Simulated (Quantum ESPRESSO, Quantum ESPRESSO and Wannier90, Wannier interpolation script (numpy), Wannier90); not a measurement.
**Ta: intrinsic spin Hall effect**

Aim: the intrinsic spin Hall conductivity of Ta and its change with filling.

Calculated with Quantum ESPRESSO and Wannier90; PBE, plane waves, spinors with spin–orbit coupling; Wannier interpolation.

### Step 1. Starting point

Symmetry: Pm-3n, No. 223, cubic system. Conventional cell: a = 5.276 Å, b = 5.276 Å, c = 5.276 Å, α = 90.00°, β = 90.00°, γ = 90.00°. Nearest to Ta lie 12 Ta at 2.95 Å. Nearest to Ta lie 6 Ta at 2.64 to 2.95 Å. A15 cell at 1.02 of the volume of the bcc metal.

As a file:

```cif
data_structure
_symmetry_space_group_name_H-M 'P 1'
_symmetry_Int_Tables_number 1
_cell_length_a 5.2762
_cell_length_b 5.2762
_cell_length_c 5.2762
_cell_angle_alpha 90.000
_cell_angle_beta 90.000
_cell_angle_gamma 90.000
_cell_volume 146.88
loop_
_atom_site_label
_atom_site_type_symbol
_atom_site_fract_x
_atom_site_fract_y
_atom_site_fract_z
_atom_site_occupancy
Ta1 Ta 0.00000 0.00000 0.00000 1
Ta2 Ta 0.50000 0.50000 0.50000 1
Ta3 Ta 0.25000 0.00000 0.50000 1
Ta4 Ta 0.75000 0.00000 0.50000 1
Ta5 Ta 0.50000 0.25000 0.00000 1
Ta6 Ta 0.50000 0.75000 0.00000 1
Ta7 Ta 0.00000 0.50000 0.25000 1
Ta8 Ta 0.00000 0.50000 0.75000 1
```

A15 cell at 1.02 of the volume of the bcc metal.

 This is not the structure that the element takes at ambient conditions.

### Step 2. The state with spin–orbit coupling

Without spin–orbit coupling the spin Hall conductivity of a non-magnetic crystal vanishes, so the run uses two-component states. It also sets the energy scale for the windows of the Wannier step.

The input, scf.in:

```
&control
  calculation = 'scf', prefix = 'w', outdir = './tmp', pseudo_dir = './pseudo'
/
&system
  ibrav = 0, nat = 8, ntyp = 1
  ecutwfc = 44
  occupations = 'smearing', smearing = 'fd', degauss = 0.003675
  nbnd = 211
  noncolin = .true., lspinorb = .true.
/
&electrons
  conv_thr = 1e-09, mixing_beta = 0.4, mixing_mode = 'plain', electron_maxstep = 100
/
CELL_PARAMETERS angstrom
 5.27619561 0.00000000 0.00000000
 0.00000000 5.27619561 0.00000000
 0.00000000 0.00000000 5.27619561
ATOMIC_SPECIES
 Ta 1.0 Ta.upf
ATOMIC_POSITIONS crystal
 Ta 0.00000000 0.00000000 0.00000000
 Ta 0.50000000 0.50000000 0.50000000
 Ta 0.25000000 0.00000000 0.50000000
 Ta 0.75000000 0.00000000 0.50000000
 Ta 0.50000000 0.25000000 0.00000000
 Ta 0.50000000 0.75000000 0.00000000
 Ta 0.00000000 0.50000000 0.25000000
 Ta 0.00000000 0.50000000 0.75000000
K_POINTS automatic
 3 3 3 0 0 0
```

Run with:

```bash
$ OMP_NUM_THREADS=1 mpirun -n 8 pw.x -nk 8 -in scf.in > scf.out
```

Output:

```text
[excerpt: banner, timings and solver notes left out]
Program PWSCF v.7.5 starts
     bravais-lattice index     =            0
     lattice parameter (alat)  =       9.9706  a.u.
     unit-cell volume          =     991.1954 (a.u.)^3
     number of atoms/cell      =            8
     number of atomic types    =            1
     number of electrons       =       104.00
     number of Kohn-Sham states=          211
     kinetic-energy cutoff     =      44.0000  Ry
     charge density cutoff     =     176.0000  Ry
     scf convergence threshold =      1.0E-09
     mixing beta               =       0.4000
     number of iterations used =            8  plain     mixing
     Exchange-correlation= PBE
                           (   1   4   3   4   0   0   0)
     Non magnetic calculation with spin-orbit
     celldm(1)=   9.970565  celldm(2)=   0.000000  celldm(3)=   0.000000
     celldm(4)=   0.000000  celldm(5)=   0.000000  celldm(6)=   0.000000
     crystal axes: (cart. coord. in units of alat)
               a(1) = (   1.000000   0.000000   0.000000 )
               a(2) = (   0.000000   1.000000   0.000000 )
               a(3) = (   0.000000   0.000000   1.000000 )
     reciprocal axes: (cart. coord. in units 2 pi/alat)
               b(1) = (  1.000000  0.000000  0.000000 )
               b(2) = (  0.000000  1.000000  0.000000 )
               b(3) = (  0.000000  0.000000  1.000000 )
     PseudoPot. # 1 for Ta read from file:
     ./pseudo/Ta.upf
     Pseudo is Norm-conserving + core correction, Zval = 13.0
     Generated using ONCVPSP code by D. R. Hamann
     atomic species   valence    mass     pseudopotential
     Ta               13.00     1.00000     Ta( 1.00)
     48 Sym. Ops., with inversion, found (24 have fractional translation)
   Cartesian axes
     site n.     atom                  positions (alat units)
         1        Ta     tau(   1) = (   0.0000000   0.0000000   0.0000000  )
         2        Ta     tau(   2) = (   0.5000000   0.5000000   0.5000000  )
         3        Ta     tau(   3) = (   0.2500000   0.0000000   0.5000000  )
         4        Ta     tau(   4) = (   0.7500000   0.0000000   0.5000000  )
         5        Ta     tau(   5) = (   0.5000000   0.2500000   0.0000000  )
         6        Ta     tau(   6) = (   0.5000000   0.7500000   0.0000000  )
         7        Ta     tau(   7) = (   0.0000000   0.5000000   0.2500000  )
         8        Ta     tau(   8) = (   0.0000000   0.5000000   0.7500000  )
     number of k points=     4  Fermi-Dirac smearing, width (Ry)=  0.0037
                       cart. coord. in units 2pi/alat
        k(    1) = (   0.0000000   0.0000000   0.0000000), wk =   0.0370370
[... cut ...]
   -13.3222 -13.3222 -13.3063 -13.3063 -13.2916 -13.2916 -13.1995 -13.1995
   -13.0647 -13.0647 -13.0052 -13.0052 -12.9743 -12.9743 -12.9296 -12.9296
   -12.9005 -12.9005 -12.8903 -12.8903 -12.8099 -12.8099 -12.7413 -12.7413
    12.7319  12.7319  14.0627  14.0627  14.0692  14.0692  14.1947  14.1947
    14.6505  14.6505  14.6616  14.6616  15.0479  15.0479  15.1609  15.1609
    16.3067  16.3067  16.3240  16.3240  16.5982  16.5982  16.6350  16.6350
    16.8197  16.8197  16.8514  16.8514  17.1666  17.1666  17.2444  17.2444
    17.2879  17.2879  17.3328  17.3328  17.3411  17.3411  18.1540  18.1540
    18.2526  18.2526  18.3770  18.3770  18.7279  18.7279  18.7959  18.7959
    19.9781  19.9781  20.3596  20.3596  20.9889  20.9889  21.0358  21.0358
    21.5513  21.5513  21.6585  21.6585  21.6821  21.6821  21.8858  21.8858
    21.9639  21.9639  22.0190  22.0190  22.3801  22.3801  22.4835  22.4835
    22.7830  22.7830  22.9722  22.9722  23.1035  23.1035  23.7206  23.7206
    23.7958  23.7958  23.8196  23.8196  24.1363  24.1363  24.2120  24.2120
    25.1050  25.1050  25.3138  25.3138  25.3447  25.3447  26.1733  26.1733
    27.7031  27.7031  28.2096  28.2096  28.3861  28.3861  29.1811  29.1811
    31.0406  31.0406  31.6449  31.6449  31.6578  31.6578  31.8017  31.8017
    32.2494  32.2494  32.3904  32.3904  32.8077  32.8077  33.0050  33.0050
    33.3020  33.3020  33.7700  33.7700  34.1781  34.1781  34.3231  34.3231
    34.3882  34.3882  34.6203  34.6203  34.7091  34.7091  35.3861  35.3861
    35.8071  35.8071  35.8084  35.8084  36.1216  36.1216  36.1427  36.1427
    36.6603  36.6603  37.4170
     the Fermi energy is    18.0887 ev
!    total energy              =   -1043.71432513 Ry
     estimated scf accuracy    <          4.2E-10 Ry
     smearing contrib. (-TS)   =      -0.00440248 Ry
     internal energy E=F+TS    =   -1043.70992264 Ry
     The total energy is F=E-TS. E is the sum of the following terms:
     one-electron contribution =    -145.25051233 Ry
     hartree contribution      =     120.52332375 Ry
     xc contribution           =    -237.46357089 Ry
     ewald contribution        =    -781.51916317 Ry
     convergence has been achieved in   9 iterations
     XML data file, charge density, pseudopotentials, collected wavefunctions
     Called by init_run:
     Called by electrons:
     Called by c_bands:
     Called by *egterg:
     Called by h_psi:
                                        0.00s GPU  (      43 calls)
     General routines
     Parallel routines
=------------------------------------------------------------------------------=
   JOB DONE.
=------------------------------------------------------------------------------=
=------------------------------------------------------------------------------=
   JOB DONE.
=------------------------------------------------------------------------------=
```

It took 77 s on 8 MPI ranks of Arm Neoverse V1, shared host; 10 min of CPU time.

This step gave:

```yaml
fermi_energy: 18.09 eV
```

The run, held to time reversal, converged; its Fermi energy lies at 18.09 eV on this program's zero.

### Step 3. Reference path

A path that lies mostly off the mesh serves as the test of the interpolation.

The input, bands.in:

```
&control
  calculation = 'bands', prefix = 'w', outdir = './tmp', pseudo_dir = './pseudo', verbosity = 'low'
/
&system
  ibrav = 0, nat = 8, ntyp = 1
  ecutwfc = 44
  occupations = 'smearing', smearing = 'fd', degauss = 0.003675
  nbnd = 211
  noncolin = .true., lspinorb = .true.
/
&electrons
  conv_thr = 1e-09, mixing_beta = 0.4, mixing_mode = 'plain', electron_maxstep = 100, diago_full_acc = .true.
/
CELL_PARAMETERS angstrom
 5.27619561 0.00000000 0.00000000
 0.00000000 5.27619561 0.00000000
 0.00000000 0.00000000 5.27619561
ATOMIC_SPECIES
 Ta 1.0 Ta.upf
ATOMIC_POSITIONS crystal
 Ta 0.00000000 0.00000000 0.00000000
 Ta 0.50000000 0.50000000 0.50000000
 Ta 0.25000000 0.00000000 0.50000000
 Ta 0.75000000 0.00000000 0.50000000
 Ta 0.50000000 0.25000000 0.00000000
 Ta 0.50000000 0.75000000 0.00000000
 Ta 0.00000000 0.50000000 0.25000000
 Ta 0.00000000 0.50000000 0.75000000
K_POINTS crystal_b
6
 0.00000000 0.00000000 0.00000000 10
 0.00000000 0.50000000 0.00000000 10
 0.50000000 0.50000000 0.00000000 10
 0.00000000 0.00000000 0.00000000 10
 0.50000000 0.50000000 0.50000000 10
 0.00000000 0.50000000 0.00000000 10
```

Run with:

```bash
$ OMP_NUM_THREADS=1 mpirun -n 8 pw.x -nk 8 -in bands.in > bands.out
```

Output:

```text
[excerpt: banner, timings and solver notes left out]
[banner, memory and clock lines left out]
     bravais-lattice index     =            0
     lattice parameter (alat)  =       9.9706  a.u.
     unit-cell volume          =     991.1954 (a.u.)^3
     number of atoms/cell      =            8
     number of atomic types    =            1
     number of electrons       =       104.00
     number of Kohn-Sham states=          211
     kinetic-energy cutoff     =      44.0000  Ry
     charge density cutoff     =     176.0000  Ry
     Exchange-correlation= PBE
[...]
27.6244  27.6244  27.6244  27.6244  29.1361  29.1361  29.1361  29.1361
    30.7979  30.7979  30.7979  30.7979  31.1228  31.1228  31.1228  31.1228
    31.3799  31.3799  31.3799  31.3799  31.8999  31.8999  31.8999  31.8999
    32.4262  32.4262  32.4262  32.4262  32.8547  32.8547  32.8547  32.8547
    34.1484  34.1484  34.1484  34.1484  35.7897  35.7897  35.7897  35.7897
    35.9024  35.9024  35.9024  35.9024  36.4757  36.4757  36.4757  36.4757
    37.3466  37.3466  37.3466
     XML data file, pseudopotentials, collected wavefunctions
                                        0.00s GPU  (     302 calls)
                                        0.00s GPU  (     302 calls)
```

Wall time 9 min (8 MPI ranks).

### Step 4. Non-self-consistent run

This interface needs every point of a uniform mesh, without symmetry, and many empty states for the outer window.

The input, nscf.in:

```
&control
  calculation = 'nscf', prefix = 'w', outdir = './tmp', pseudo_dir = './pseudo', verbosity = 'low'
/
&system
  ibrav = 0, nat = 8, ntyp = 1
  ecutwfc = 44
  occupations = 'smearing', smearing = 'fd', degauss = 0.003675
  nbnd = 354
  noncolin = .true., lspinorb = .true.
  nosym = .true., noinv = .true.
/
&electrons
  conv_thr = 1e-09, mixing_beta = 0.4, mixing_mode = 'plain', electron_maxstep = 100, diago_full_acc = .true.
/
CELL_PARAMETERS angstrom
 5.27619561 0.00000000 0.00000000
 0.00000000 5.27619561 0.00000000
 0.00000000 0.00000000 5.27619561
ATOMIC_SPECIES
 Ta 1.0 Ta.upf
ATOMIC_POSITIONS crystal
 Ta 0.00000000 0.00000000 0.00000000
 Ta 0.50000000 0.50000000 0.50000000
 Ta 0.25000000 0.00000000 0.50000000
 Ta 0.75000000 0.00000000 0.50000000
 Ta 0.50000000 0.25000000 0.00000000
 Ta 0.50000000 0.75000000 0.00000000
 Ta 0.00000000 0.50000000 0.25000000
 Ta 0.00000000 0.50000000 0.75000000
K_POINTS crystal
27
 0.0000000000 0.0000000000 0.0000000000 0.03703704
 0.0000000000 0.0000000000 0.3333333333 0.03703704
 0.0000000000 0.0000000000 0.6666666667 0.03703704
 ... (the rest of the uniform mesh)
```

Run with:

```bash
$ OMP_NUM_THREADS=1 mpirun -n 8 pw.x -nk 8 -in nscf.in > nscf.out
```

Output:

```text
[excerpt: banner, timings and solver notes left out]
[banner, memory and clock lines left out]
     bravais-lattice index     =            0
     lattice parameter (alat)  =       9.9706  a.u.
     unit-cell volume          =     991.1954 (a.u.)^3
     number of atoms/cell      =            8
     number of atomic types    =            1
     number of electrons       =       104.00
     number of Kohn-Sham states=          354
     kinetic-energy cutoff     =      44.0000  Ry
     charge density cutoff     =     176.0000  Ry
[...]
54.3006  54.3006  54.4090  54.4090  55.1420  55.1420  55.3650  55.3650
    55.3977  55.3977  55.7116  55.7116  55.7469  55.7469  55.9229  55.9229
    56.1672  56.1672  56.2195  56.2195  56.2427  56.2427  56.9046  56.9046
    57.0663  57.0663  57.1385  57.1385  58.0412  58.0412  58.0426  58.0426
    58.5617  58.5617
     the Fermi energy is    18.0887 ev
     (compare with:    18.0887 eV, computed in scf)
     XML data file, pseudopotentials, collected wavefunctions
                                        0.00s GPU  (     167 calls)
                                        0.00s GPU  (     167 calls)
```

Run time: 10 min. Hardware: 8 MPI ranks; 82 min of CPU time.

### Step 5. The interface to Wannier90

Overlaps between neighbouring points give spreads and the position operator; the spin matrices serve the spin current.

The input, pw2wan.in:

```
&inputpp
  outdir = './tmp', prefix = 'w', seedname = 'w'
  write_mmn = .true., write_amn = .true., write_spn = .true., spn_formatted = .true.
/
```

Run with:

```bash
$ OMP_NUM_THREADS=1 mpirun -n 8 pw2wannier90.x -in pw2wan.in > pw2wannier90.out
```

Output:

```text
[excerpt: banner, timings and solver notes left out]
[banner, memory and clock lines left out]
     Reading nscf_save data
     ./tmp/w.save/
     IMPORTANT: XC functional enforced from input :
     Exchange-correlation= PBE
                           (   1   4   3   4   0   0   0)
     Any further DFT definition will be discarded
     Please, verify this is what you really want
     Reading collected, re-writing distributed wavefunctions
      Spin CASE ( non-collinear )
  Wannier mode is: standalone
  -----------------
  *** Reading nnkp
  -----------------
[...]
0.000000    0.000000    0.000000  1  1  1    1.000000
[... cut ...]
  *** Compute  A projections
  Number of local k points =       27
  AMN calculated
  ---------------
  *** Compute  M
  ---------------
  Number of local k points =       27
  MMN calculated
  ------------------
  *** Compute  Spin
  ------------------
  Number of local k points =       27
  SPIN calculated
  *** Orbital terms are not computed
  *** SHC terms are not computed
  ----------------
  *** Write bands
  ----------------
  *** Plot info is not printed
  *** Parity info is not printed
  ------------
  *** Stop pp
  ------------
     Internal routines:
     Internal routines:
```

Run time: 64 s. Hardware: 8 MPI ranks; 8.6 min of CPU time.

### Step 6. Subspace and localisation

Wannier90 first disentangles the subspace, then fixes the gauge.

The input, w.win:

```
num_wann = 144
num_bands = 290
exclude_bands = 1-64
dis_win_max = 58.07
dis_froz_max = 20.09
dis_num_iter = 200
dis_conv_tol = 1e-7
dis_mix_ratio = 0.8
num_iter = 200
conv_tol = 1e-6
conv_window = 4
num_print_cycles = 50
guiding_centres = true
spinors = true
spn_formatted = true
write_u_matrices = true
begin projections
f=0.000000,0.000000,0.000000:s;p;d
f=0.500000,0.500000,0.500000:s;p;d
f=0.250000,0.000000,0.500000:s;p;d
f=0.750000,0.000000,0.500000:s;p;d
f=0.500000,0.250000,0.000000:s;p;d
f=0.500000,0.750000,0.000000:s;p;d
f=0.000000,0.500000,0.250000:s;p;d
f=0.000000,0.500000,0.750000:s;p;d
end projections
begin unit_cell_cart
ang
 5.27619561 0.00000000 0.00000000
 0.00000000 5.27619561 0.00000000
 0.00000000 0.00000000 5.27619561
end unit_cell_cart
begin atoms_frac
Ta 0.00000000 0.00000000 0.00000000
Ta 0.50000000 0.50000000 0.50000000
Ta 0.25000000 0.00000000 0.50000000
Ta 0.75000000 0.00000000 0.50000000
Ta 0.50000000 0.25000000 0.00000000
Ta 0.50000000 0.75000000 0.00000000
Ta 0.00000000 0.50000000 0.25000000
Ta 0.00000000 0.50000000 0.75000000
end atoms_frac
mp_grid = 3 3 3
begin kpoints
 0.0000000000 0.0000000000 0.0000000000
 0.0000000000 0.0000000000 0.3333333333
 0.0000000000 0.0000000000 0.6666666667
 ... (the rest of the uniform mesh)
end kpoints
```

Run with:

```bash
$ OMP_NUM_THREADS=1 mpirun -n 8 wannier90.x w > wannier90.out
```

Output:

```text
[excerpt: banners, tables of k-points and intermediate centres left out]
                                    SYSTEM
                                    ------
                              Lattice Vectors (Ang)
                    a_1     5.276196   0.000000   0.000000
                    a_2     0.000000   5.276196   0.000000
                    a_3     0.000000   0.000000   5.276196
                   Unit Cell Volume:     146.88000  (Ang^3)
                        Reciprocal-Space Vectors (Ang^-1)
                    b_1     1.190855   0.000000   0.000000
                    b_2     0.000000   1.190855   0.000000
                    b_3     0.000000   0.000000   1.190855
 *----------------------------------------------------------------------------*
 |   Site       Fractional Coordinate          Cartesian Coordinate (Ang)     |
 +----------------------------------------------------------------------------+
 | ta   1   0.00000   0.00000   0.00000   |    0.00000   0.00000   0.00000    |
 | ta   2   0.50000   0.50000   0.50000   |    2.63810   2.63810   2.63810    |
 | ta   3   0.25000   0.00000   0.50000   |    1.31905   0.00000   2.63810    |
 | ta   4   0.75000   0.00000   0.50000   |    3.95715   0.00000   2.63810    |
 | ta   5   0.50000   0.25000   0.00000   |    2.63810   1.31905   0.00000    |
[... cut ...]
  WF centre and spread  126  ( -0.428643,  2.210697,  1.312497 )     1.30813372
  WF centre and spread  127  (  0.323139,  1.995191,  3.452774 )     1.27239960
  WF centre and spread  128  ( -0.293958,  1.984008,  3.434017 )     1.28246767
  WF centre and spread  129  (  0.690198,  2.423520,  4.525509 )     1.29472280
  WF centre and spread  130  ( -0.671986,  2.377226,  4.503134 )     1.28021033
  WF centre and spread  131  ( -0.679505,  2.388692,  4.524787 )     1.28993776
  WF centre and spread  132  (  0.678862,  2.368232,  4.512253 )     1.28021785
  WF centre and spread  133  (  0.299511,  3.313661,  3.423763 )     1.27448459
  WF centre and spread  134  ( -0.284062,  3.314157,  3.412763 )     1.28282448
  WF centre and spread  135  (  0.002412,  2.634449,  3.951352 )     1.03166355
  WF centre and spread  136  ( -0.002548,  2.634321,  3.953692 )     1.03190198
  WF centre and spread  137  ( -0.398050,  2.365652,  3.576500 )     1.29698693
  WF centre and spread  138  (  0.384888,  2.405877,  3.580744 )     1.29564956
  WF centre and spread  139  (  0.145287,  2.967121,  4.309870 )     1.30341821
  WF centre and spread  140  ( -0.184883,  3.001695,  4.325685 )     1.30326772
  WF centre and spread  141  (  0.050598,  2.577465,  3.957544 )     1.07931435
  WF centre and spread  142  ( -0.056558,  2.578124,  3.958614 )     1.08148847
  WF centre and spread  143  ( -0.435851,  3.080787,  3.901539 )     1.30440354
  WF centre and spread  144  (  0.437192,  3.078477,  3.935251 )     1.30645988
  Sum of centres and spreads (237.425160,237.430144,237.439886 )   180.49675829
         Spreads (Ang^2)       Omega I      =   144.875530781
        ================       Omega D      =     0.001174548
                               Omega OD     =    35.620053387
    Final Spread (Ang^2)       Omega Total  =   180.496758716
 Writing checkpoint file w.chk... done
 *---------------------------------------------------------------------------*
 |                               PLOTTING                                    |
 *---------------------------------------------------------------------------*
 *===========================================================================*
 *===========================================================================*
 All done: wannier90 exiting
```

Hardware: 8 MPI ranks.

Wannier90's subspace iteration was stopped at its cap, which is common practice; the check of the interpolation is the first test of the model.

This step gave:

| Item | Value |
| --- | --- |
| gauge-invariant spread | 144.9 Å² |
| diagonal spread | 0.001175 Å² |
| off-diagonal spread | 35.62 Å² |
| total spread | 180.5 Å² |

(Part 1 of 3 ends here.)

[Logs and program files are shortened in this print: banners, set-up blocks, solver, clock and traceback lines can be left out without a mark of their own.]

[Logs are printed without paths, hosts, clocks, repeated set-up lines and the standing remarks that a program may print on its own settings, such as how far it seeks lower states.]

[Hosts, paths, dates, database ids (printed as entryN), source tags and the programs' standing remarks are cut or masked in the printed files.]

[Where a cell is said to come from a database of computed structures, the database is the Materials Project.]

[Lattice constants of own cells that a recipe calls measured were typed without a cited source.]
